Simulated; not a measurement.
**Lattice and modes of Ga(1−x)Al(x)N (wurtzite start)**

Aim: how do volume, mixing energy and zone-centre response change with x in Ga(1−x)Al(x)N (wurtzite start)?

Main program and level: unnamed code; DFT LDA, scalar-relativistic, plane waves, PAW; PAW set soft_1.

### 1. The structure

Symmetry: P6_3mc, No. 186, hexagonal system. The conventional cell has a = 3.190 Å, b = 3.190 Å, c = 5.190 Å, α = 90.00°, β = 90.00°, γ = 120.00°. N has 4 Ga at 1.95 to 1.96 Å nearest. Nearest to Ga lie 4 N at 1.95 to 1.96 Å. Farther neighbours and most contacts between anions are not listed.

As a file:

```xyz
8
Lattice="3.1900 0.0000 0.0000 0.0000 5.5252 0.0000 0.0000 0.0000 5.1900" Properties=species:S:1:pos:R:3 pbc="T T T"
N     0.0000    1.8417    1.9618
N     1.5950    4.6044    1.9618
N     1.5950    0.9209    4.5568
N     3.1900    3.6835    4.5568
Ga    0.0000    1.8417    0.0000
Ga    1.5950    4.6044    0.0000
Ga    1.5950    0.9209    2.5950
Ga    3.1900    3.6835    2.5950
```

### 2. First relaxation: x = 0

The cell for x = 0 and its atoms are relaxed from a typed start.

The input, input.yaml:

```yaml
crystal:
  lattice:
    - [3.19, 0.0, 0.0]
    - [0.0, 5.52524, 0.0]
    - [0.0, 0.0, 5.19]
  atoms:
    - { symbol: "N", position: [0.0, 0.333333, 0.378] }
    - { symbol: "N", position: [0.5, 0.833333, 0.378] }
    - { symbol: "N", position: [0.5, 0.166667, 0.878] }
    - { symbol: "N", position: [1.0, 0.666667, 0.878] }
    - { symbol: Ga, position: [0.0, 0.333333, 0.0] }
    - { symbol: Ga, position: [0.5, 0.833333, 0.0] }
    - { symbol: Ga, position: [0.5, 0.166667, 0.5] }
    - { symbol: Ga, position: [1.0, 0.666667, 0.5] }
kpoints:
  mp_grid: { grid: [8, 5, 5] }
hamiltonian:
  xc: lda
  pseudopotentials: { kind: paw, paw: { folder: soft_1 }, xc_functional: pbe }
scf:
  occupations: { method: gaussian, width: 0.02 }
output:
  forces: true
  stress: true
  eigenvalues: true
relax:
  adjacent_minimum: "off"
  f_tol: 0.004
  max_steps: 80
  cell: { stress_tol: 0.04 }
```

Started as:

```sh
$ dft run input.yaml --threads 4 --pin off --max-ram 16384MiB --backend cpu --events-out ev --progress --plain --runs-dir out
```

Numbers of over 12 decimals in the logs are rounded to 6 here.

The log of the run:

```text
Engine: dft, aarch64-unknown-linux-gnu
Pseudopotentials: kind: paw
Pseudopotential: N, paw, valence charge 5, recommended cutoff 420 eV (normal), soft_1/N.paw
Pseudopotential: Ga, paw, valence charge 13, recommended cutoff 420 eV (normal), soft_1/Ga.paw
Functional definition: SPW92
  exchange = slater_x
  correlation = pw_c
Crystal: 8 atoms, lattice volume = 91.476 Å³
[...]
atoms:
    - { symbol: N, position: [-2.1686611126527543e-19, 0.333331, 0.377200] }
    - { symbol: N, position: [0.5, 0.833331, 0.377200] }
    - { symbol: N, position: [0.5, 0.166669, 0.877200] }
    - { symbol: N, position: [1.0, 0.666669, 0.877200] }
    - { symbol: Ga, position: [2.1686611126527504e-19, 0.333333, 0.000800412] }
    - { symbol: Ga, position: [0.5, 0.833333, 0.000800412] }
    - { symbol: Ga, position: [0.5, 0.166667, 0.500800] }
    - { symbol: Ga, position: [1.0, 0.666667, 0.500800] }
[key lines of the parts left out:]
SCF converged after 5 iterations
Free energy (F): -16328.395596 eV
Fermi energy:    10.895439 eV
P = ⅓ Tr σ = -0.0015 GPa (-0.015 kbar)
```

Elapsed: 37 s, on 4 threads of Arm Neoverse V1, shared host; peak memory 0.46 GiB.

The steps of the relaxation:

```csv
step,energy less that of the first step (eV),largest force component (eV/Å),pressure (GPa),volume (Å³)
1,0.0000,0.0667,-6.42,91.48
2,-0.0582,0.0484,-2.58,89.60
3,-0.0708,0.0170,0.17,88.37
4,-0.0707,0.0105,0.01,88.44
5,-0.0708,0.0000,0.00,88.44
6*,-0.0646,0.0000,-0.10,88.44
7,-0.0647,0.0000,0.00,88.40
8*,-0.0646,0.0000,0.00,88.40
```

Relaxation steps marked * repeat the geometry before them on a plane-wave basis chosen anew for their cell, so energy and pressure can jump there.

The run keeps the 8 symmetry operations that it works with, so distortions that break them were not tested.

```csv
cell as run,before,after,change
a (Å),3.190,3.152,-1.2 %
b (Å),5.525,5.459,-1.2 %
c (Å),5.190,5.138,-1.0 %
volume (Å³/atom),11.43,11.05,-3.4 %
```

The relaxed structure:

```xyz
8
Lattice="3.1517 0.0000 0.0000 0.0000 5.4588 0.0000 0.0000 0.0000 5.1383" Properties=species:S:1:pos:R:3 pbc="T T T"
N     0.0000    1.8196    1.9382
N     1.5758    4.5490    1.9382
N     1.5758    0.9098    4.5073
N     3.1517    3.6392    4.5073
Ga    0.0000    1.8196    0.0041
Ga    1.5758    4.5490    0.0041
Ga    1.5758    0.9098    2.5732
Ga    3.1517    3.6392    2.5732
```

This step gave:

- pressure: -0.001535 GPa
- gap on the k-mesh: 2.134 eV
- volume per atom: 11.05 Å³

The relaxation ends at 11.05 Å³/atom.

The cell shrank by 3.4 % in volume.

### 3. A member of the series: x = 0

The relaxation for x = 0 is finished with tight tolerances.

input.yaml, the sections that differ from step 2:

```yaml
crystal:
  lattice:
    - [3.1516610174, 0.0, 0.0]
    - [0.0, 5.4587532182, 0.0]
    - [0.0, 0.0, 5.1382621582]
  atoms:
    - { symbol: "N", position: [0.0, 0.3333313238, 0.3771995881] }
    - { symbol: "N", position: [0.5, 0.8333313238, 0.3771995881] }
    - { symbol: "N", position: [0.5, 0.1666686762, 0.8771995881] }
    - { symbol: "N", position: [1.0, 0.6666686762, 0.8771995881] }
    - { symbol: Ga, position: [0.0, 0.3333332608, 0.0008004119] }
    - { symbol: Ga, position: [0.5, 0.8333332608, 0.0008004119] }
    - { symbol: Ga, position: [0.5, 0.1666667392, 0.5008004119] }
    - { symbol: Ga, position: [1.0, 0.6666667392, 0.5008004119] }
scf:
  occupations: { method: fixed }
relax:
  adjacent_minimum: "off"
  f_tol: 0.001
  max_steps: 60
  cell: { stress_tol: 0.01 }
# kpoints, hamiltonian, output: as in step 2
```

The log of the run:

```text
[...]
Crystal: 8 atoms, lattice volume = 88.399 Å³
Basis set: ecut = 420 eV, 1713 PW (Γ)
Bands: 44, of which v1, the nominal top of the filled ones, is band 36 counted from 1 (35 counted from 0)
Symmetry: 8 space group operations
[...]
k-points: 45 of 200 (time reversal used)
[...]
atoms:
    - { symbol: N, position: [0.0, 0.3333313238, 0.377200] }
    - { symbol: N, position: [0.5, 0.8333313238, 0.377200] }
    - { symbol: N, position: [0.5, 0.1666686762, 0.8771995881] }
    - { symbol: N, position: [1.0, 0.6666686762, 0.8771995881] }
    - { symbol: Ga, position: [0.0, 0.3333332608, 0.000800412] }
    - { symbol: Ga, position: [0.5, 0.833333, 0.000800412] }
    - { symbol: Ga, position: [0.5, 0.1666667392, 0.500800] }
    - { symbol: Ga, position: [1.0, 0.6666667392, 0.500800] }
[key lines of the parts left out:]
SCF converged after 6 iterations
Free energy (F): -16328.395596 eV
Fermi energy:    9.828201 eV
P = ⅓ Tr σ = -0.0015 GPa (-0.015 kbar)
```

Run time: 11 s. Hardware: 4 threads; peak memory 0.44 GiB; 43 s of CPU time.

Little changed from the start: no atom moved by 0.005 Å and no cell edge by 0.1 %.

The largest force component left is 0.0098 meV/Å.

### 4. Zone-centre modes of the member: x = 0

The zone-centre modes follow for x = 0, with the response to a field. This cell is a multiple of the primitive cell of the parent lattice, whose zone-edge modes fold onto its centre.

input.yaml: that of step 3 with these lines changed.

```diff
@@ -22,9 +22,6 @@
 output:
-  forces: true
-  stress: true
   eigenvalues: true
-relax:
-  adjacent_minimum: "off"
-  f_tol: 0.001
-  max_steps: 60
-  cell: { stress_tol: 0.01 }
+phonons:
+  method: dfpt
+  dielectric: true
+  rigid_motions: translations
```

The log of the run:

```text
[...]
Crystal: 8 atoms, lattice volume = 88.399 Å³
Basis set: ecut = 420 eV, 1713 PW (Γ), exchange–correlation on 48×80×72 points (8 copies of the dense FFT grid, shifted against one another)
Bands: 44, of which v1, the nominal top of the filled ones, is band 36 counted from 1 (35 counted from 0)
Symmetry: 8 space group operations
k-points: 101 of 200 (irreducible under 1 space group operation, time reversal used)
[...]
SCF iter   1: F=—  HF=-16331.010543 eV  |F-HF|=—  |Δ(HF+E_count)|=         —  Δρ=1.07e-1  dr2=8.95e0  ethr=3.10e-3  ⟨swp⟩=4.3  Hψ=12877  notcnv=0  defer=517
[...]
SCF iter  10: F=-16328.395598 eV  HF=-16328.395598 eV  |F-HF|=1.46e-11  |Δ(HF+E_count)|=  1.24e-10  Δρ=2.49e-7  dr2=4.39e-11  ethr=1.00e-12  ⟨swp⟩=11.9  Hψ=24509  notcnv=0
SCF 1 converged in 10 iterations: F = -16328.395598 eV  dr2 = 4.39e-11
[...]
NSCF: frozen V_eff on 6 k-points
DFPT response loops at Γ: preconditioner auto → Resta (q_TF=auto, 2.637 Å⁻¹)  ε∞=5.3 (no band partly filled); β = 1.00, the filter's whole step (`scf.mixing.beta` (0.50) is not read by the response loops at its default; to damp them type it under 1.00, their step now; it binds the ground state too); Broyden in place of MSR1
── the response to a field inside a basis, on 12×8×8 k-points: an SCF that follows is theirs, and a resumed run solves both again ──
Bands: 37, of which v1, the nominal top of the filled ones, is band 36 counted from 1 (35 counted from 0)
k-points: 96 of 768 (time reversal used)
[...]
Eigensolver: Dense (96 Hₖ)
SCF iter   1: F=—  HF=-16328.320524 eV  |F-HF|=—  |Δ(HF+E_count)|=         —  Δρ=4.58e-4  dr2=5.51e-5  ethr=1.00e-1
[...]
SCF iter   4: F=-16328.320527 eV  HF=-16328.320527 eV  |F-HF|=5.85e-8  |Δ(HF+E_count)|=   7.98e-7  Δρ=1.16e-5  dr2=5.72e-8  ethr=1.18e-9
SCF 1 converged in 4 iterations: F = -16328.320527 eV  dr2 = 5.72e-8
[...]
WARN: field response: ε∞ stands inside a basis, on 12×8×8 points; the force constants stand on the 8×5×5 k-mesh, whose period is 10.82 times the interband length at k = (0.0000, 0.0000, 0.0000), direct gap 2.134 eV, under 14: take them and everything formed from them as unconverged, and compare with a denser kpoints.mp_grid
SCF converged after 10 iterations
Free energy (F): -16328.395598 eV
[...]
Internal energy: -16328.395598 eV  (E = F + TS)
E sigma→0 (E₀):  -16328.395598 eV
Fermi energy:    9.828204 eV
[...]
--- Band table (eV; the first three rows and the last of 101) ---
  k-point 0: bands = [... 32 lower, 8.7769, 9.7752, 9.8282, 9.8282, 11.9626, 14.2042, 14.8341, 15.4905, ... 4 higher]
  k-point 1: bands = [... 32 lower, 8.8426, 8.8427, 9.7198, 9.7199, 12.8124, 14.2823, 14.3492, 14.8888, ... 4 higher]
  k-point 2: bands = [... 32 lower, 9.1059, 9.1060, 9.4413, 9.4413, 13.9046, 13.9560, 14.3551, 14.5917, ... 4 higher]
  k-point 100: bands = [... 32 lower, 7.9138, 7.9138, 8.4665, 8.4665, 14.4432, 14.4432, 15.0800, 15.0800, ... 4 higher]
--- Phonons (Γ-DFPT): 6 representative perturbations + reference, on 101 of 200 k-points (Σ response iterations 23) ---
  k mesh reduced under 1 symmetry operation, with k and −k counted as one. Each operation leaves every solved perturbation unchanged. A smaller set is not considered because the run solves the response to a homogeneous field
  ASR residual: 1.781e-4 → 0.000e0 eV/Å²; symmetrization residual: 5.537e-6 eV/Å²
  ASR residual per site (eV/Å²): 1.78e-4 1.78e-4 1.78e-4 1.78e-4 6.30e-5 6.30e-5 6.30e-5 6.30e-5
  Γ frequencies (cm⁻¹): 0.00 0.00 0.00 136.79 139.86 139.86 184.26 194.79 237.28 306.71 317.93 335.94 538.37 560.37 560.38 569.47 569.49 580.18 592.92 612.58 645.79 679.14 698.07 698.61
  ε∞ (high-frequency dielectric tensor):
        5.618919     0.000000     0.000000
        0.000000     5.619756     0.000000
        0.000000     0.000000     5.793301
  ε⁰ (static dielectric tensor: ions relaxed, cell fixed):
        9.682414    -0.000000    -0.000000
       -0.000000     9.684253     0.000000
       -0.000000     0.000000    10.671169
  ε⁰ − ε∞ (ionic part):
        4.063495    -0.000000    -0.000000
       -0.000000     4.064497     0.000000
       -0.000000     0.000000     4.877869
  softest optical mode at Γ: 136.79 cm⁻¹; the repairs (sum rule, projections) moved no ω² at Γ by more than (2.50 cm⁻¹)²
  Born effective charges Z* (e; rows j = field, columns β = displacement):
    site 0:
        -2.58543    0.00000    0.00000
         0.00000   -2.58572    0.00001
         0.00000   -0.00037   -2.72147
    site 1:
        -2.58543    0.00000    0.00000
         0.00000   -2.58572    0.00001
         0.00000   -0.00037   -2.72147
    site 2:
        -2.58543    0.00000    0.00000
        -0.00000   -2.58572   -0.00001
        -0.00000    0.00037   -2.72147
    site 3:
        -2.58543    0.00000    0.00000
        -0.00000   -2.58572   -0.00001
         0.00000    0.00037   -2.72147
    site 4:
         2.58543    0.00000   -0.00000
        -0.00000    2.58572   -0.00003
        -0.00000    0.00019    2.72147
    site 5:
         2.58543    0.00000   -0.00000
        -0.00000    2.58572   -0.00003
        -0.00000    0.00019    2.72147
    site 6:
         2.58543    0.00000   -0.00000
        -0.00000    2.58572    0.00003
        -0.00000   -0.00019    2.72147
    site 7:
         2.58543    0.00000   -0.00000
        -0.00000    2.58572    0.00003
        -0.00000   -0.00019    2.72147
  Z* charge neutrality: 1.096e-2 e pre-enforcement
  solved inside a basis spanned on kpoints, on 12×8×8 k-points, its susceptibility summed on 16×10×10: ε∞ is read to err by 2.1e-2, Z* by 1.6e-2 e (field_mesh: kpoints solves on kpoints); Z* is corrected for what the basis lacks
  optical modes at Γ without the LO–TO term, one row a degenerate level:
      ω (cm⁻¹)  modes    IR ((D/Å)²/amu)
        136.79      1             0.0000
        139.86      1             0.0000
        139.86      1             0.0000
        184.26      1             0.0000
        194.79      1             0.0000
        237.28      1             0.0000
        306.71      1             0.0000
[...]
optical modes at Γ + LO–TO along q̂ = [1.0000, 0.0000, 0.0000]:
      ω (cm⁻¹)  modes    IR ((D/Å)²/amu)
[...]
optical modes at Γ + LO–TO along q̂ = [0.0000, 1.0000, 0.0000]:
      ω (cm⁻¹)  modes    IR ((D/Å)²/amu)
[...]
optical modes at Γ + LO–TO along q̂ = [0.0000, 0.0000, 1.0000]:
      ω (cm⁻¹)  modes    IR ((D/Å)²/amu)
[...]
560.37      1            52.8987
        560.38      1            52.8869
        569.47      1             0.0000
        569.49      1             0.0000
        580.18      1             0.0000
        592.92      1             0.0000
        612.58      1             0.0000
        645.79      1             0.0000
        679.14      1             0.0000
        698.07      1             0.0000
        698.61      1             0.0000
        730.68      1            58.5988
```

Run time: 3.1 min. Hardware: 4 threads; peak memory 1.9 GiB.

This step gave:

```
sum-rule residual before enforcement                            : 1.78e-4 eV/Å²
miss of the charge sum rule                                     : 0.01096 e
estimated error of the dielectric tensor                        : 0.02078
estimated error of the Born charges                             : 0.01634 e
mean high-frequency dielectric constant                         : 5.677
largest Born charge (third of the trace)                        : -2.631 e
mean static dielectric constant                                 : 10.01
top of the zone-centre spectrum with the field                  : 735.6 cm⁻¹
highest mode at the zone centre of this cell (no LO-TO term)    : 698.6 cm⁻¹
lowest mode at the zone centre of this cell, translations apart : 136.8 cm⁻¹
```

Without the LO-TO term. Patterns of degenerate modes are one choice out of their space. The modes at Γ (shares of kinetic energy by element, %):

```csv
mode,frequency (cm⁻¹),N %,Ga %
1,0.0,17,83
2,0.0,17,83
3,0.0,17,83
4,136.8,12,88
5,139.9,12,88
6,139.9,12,88
7,184.3,7,93
8,194.8,7,93
9,237.3,4,96
10,306.7,4,96
11,317.9,1,99
12,335.9,0,100
13,538.4,83,17
14,560.4,83,17
15,560.4,83,17
16,569.5,88,12
17,569.5,88,12
18,580.2,88,12
19,592.9,92,8
20,612.6,93,7
21,645.8,97,3
22,679.1,97,3
23,698.1,100,0
24,698.6,98,2
```

Displacements in mode 4 (136.8 cm⁻¹), the largest set to 1:
```
N1   0.83  0.00  0.00
N2  -0.83  0.00  0.00
N3   0.83  0.00  0.00
N4  -0.83  0.00  0.00
Ga5  1.00  0.00  0.00
Ga6 -1.00  0.00  0.00
Ga7  1.00  0.00  0.00
Ga8 -1.00  0.00  0.00
```

Displacements in mode 14 (560.4 cm⁻¹), the largest set to 1:
```
N1   0.00  1.00  0.00
N2   0.00  1.00  0.00
N3   0.00  1.00  0.00
N4   0.00  1.00  0.00
Ga5  0.00 -0.20  0.00
Ga6  0.00 -0.20  0.00
Ga7  0.00 -0.20  0.00
Ga8  0.00 -0.20  0.00
```

Levels of the cell without the LO-TO term. Infrared lines, with heights relative to the strongest:

```csv
position (cm⁻¹),lines merged,relative intensity
137,1,0.0
140,2,0.0
184,1,0.0
195,1,0.0
237,1,0.0
307,1,0.0
318,1,0.0
336,1,0.0
538,1,55
560,2,100
570,2,0.0
580,1,0.0
593,1,0.0
613,1,0.0
646,1,0.0
679,1,0.0
698,1,0.0
699,1,0.0
```

Without the field, and with the three translations set apart, the lowest mode of the cell is real, 137 cm⁻¹, and the highest lies at 698.6 cm⁻¹.

The log warns of the k mesh: “the force constants stand on the 8×5×5 k-mesh, whose period is 10.82 times the interband length at k = (0.0000, 0.0000, 0.0000), direct gap 2.134 eV, under 14: take them and everything formed from them as unconverged”. So the frequencies of this run count as unconverged too.

### 5. First relaxation: x = 1

The cell for x = 1 and its atoms are relaxed from a typed start.

System of this step: AlN. Symmetry: P6_3mc, No. 186, hexagonal system. The conventional cell has a = 3.110 Å, b = 3.110 Å, c = 4.980 Å, α = 90.00°, β = 90.00°, γ = 120.00°. Nearest to N lie 4 Al at 1.88 to 1.90 Å. Al has 4 N at 1.88 to 1.90 Å nearest. Farther neighbours and most contacts between anions are not listed.

The input, input.yaml:

```yaml
crystal:
  lattice:
    - [3.11, 0.0, 0.0]
    - [0.0, 5.38668, 0.0]
    - [0.0, 0.0, 4.98]
  atoms:
    - { symbol: "N", position: [0.0, 0.333333, 0.378] }
    - { symbol: "N", position: [0.5, 0.833333, 0.378] }
    - { symbol: "N", position: [0.5, 0.166667, 0.878] }
    - { symbol: "N", position: [1.0, 0.666667, 0.878] }
    - { symbol: Al, position: [0.0, 0.333333, 0.0] }
    - { symbol: Al, position: [0.5, 0.833333, 0.0] }
    - { symbol: Al, position: [0.5, 0.166667, 0.5] }
    - { symbol: Al, position: [1.0, 0.666667, 0.5] }
kpoints:
  mp_grid: { grid: [8, 5, 5] }
hamiltonian:
  xc: lda
  pseudopotentials: { kind: paw, paw: { folder: soft_1 }, xc_functional: pbe }
scf:
  occupations: { method: gaussian, width: 0.02 }
output:
  forces: true
  stress: true
  eigenvalues: true
relax:
  adjacent_minimum: "off"
  f_tol: 0.004
  max_steps: 80
  cell: { stress_tol: 0.04 }
```

The log of the run:

```text
[...]
Crystal: 8 atoms, lattice volume = 83.428 Å³
Basis set: ecut = 420 eV, 1629 PW (Γ)
Bands: 24, of which v1, the nominal top of the filled ones, is band 16 counted from 1 (15 counted from 0)
Symmetry: 8 space group operations
[...]
k-points: 45 of 200 (time reversal used)
[...]
- [0, -3.946614560450368e-18, 4.943147]
  atoms:
    - { symbol: N, position: [0, 0.333332, 0.379991] }
    - { symbol: N, position: [0.5, 0.833332, 0.379991] }
    - { symbol: N, position: [0.5, 0.166668, 0.879991] }
    - { symbol: N, position: [1.0, 0.666668, 0.879991] }
    - { symbol: Al, position: [0, 0.333334, -0.00199051] }
    - { symbol: Al, position: [0.5, 0.833334, -0.00199051] }
    - { symbol: Al, position: [0.5, 0.166666, 0.498009] }
    - { symbol: Al, position: [1.0, 0.666666, 0.498009] }
[key lines of the parts left out:]
SCF converged after 7 iterations
Free energy (F): -3559.425451 eV
Fermi energy:    9.303275 eV
P = ⅓ Tr σ = -0.0021 GPa (-0.021 kbar)
```

Run time: 18 s. Hardware: 4 threads; peak memory 0.39 GiB.

Relaxation path:

```csv
step,energy less that of the first step (eV),largest force component (eV/Å),pressure (GPa),volume (Å³)
1,0.0000,0.2421,-4.20,83.43
2,-0.0236,0.1829,-2.09,82.55
3,-0.0360,0.0446,0.26,81.62
4,-0.0362,0.0072,-0.04,81.72
5,-0.0363,0.0003,0.00,81.71
6*,-0.0327,0.0003,-0.09,81.71
7,-0.0328,0.0000,0.00,81.68
8*,-0.0327,0.0000,0.00,81.68
```

Relaxation steps marked * repeat the geometry before them on a plane-wave basis chosen anew for their cell, so energy and pressure can jump there.

Forces are held to the 8 operations that the run works with; a distortion that breaks them can't arise in this run.

```csv
cell as run,before,after,change
a (Å),3.110,3.089,-0.7 %
b (Å),5.387,5.350,-0.7 %
c (Å),4.980,4.943,-0.7 %
volume (Å³/atom),10.43,10.21,-2.1 %
```

The relaxed structure:

```xyz
8
Lattice="3.0886 0.0000 0.0000 0.0000 5.3496 0.0000 0.0000 0.0000 4.9431" Properties=species:S:1:pos:R:3 pbc="T T T"
N     0.0000    1.7832    1.8783
N     1.5443    4.4580    1.8783
N     1.5443    0.8916    4.3499
N     3.0886    3.5664    4.3499
Al    0.0000    1.7832   -0.0098
Al    1.5443    4.4580   -0.0098
Al    1.5443    0.8916    2.4617
Al    3.0886    3.5664    2.4617
```

The relaxation ends at 10.21 Å³/atom.

(Part 1 of 2 ends here.)

[Logs are printed without paths, hosts, clocks, repeated set-up lines and the standing remarks that a program may print on its own settings, such as how far it seeks lower states.]

[Hosts, paths, dates, database ids (printed as entryN), source tags and the programs' standing remarks are cut or masked in the printed files.]
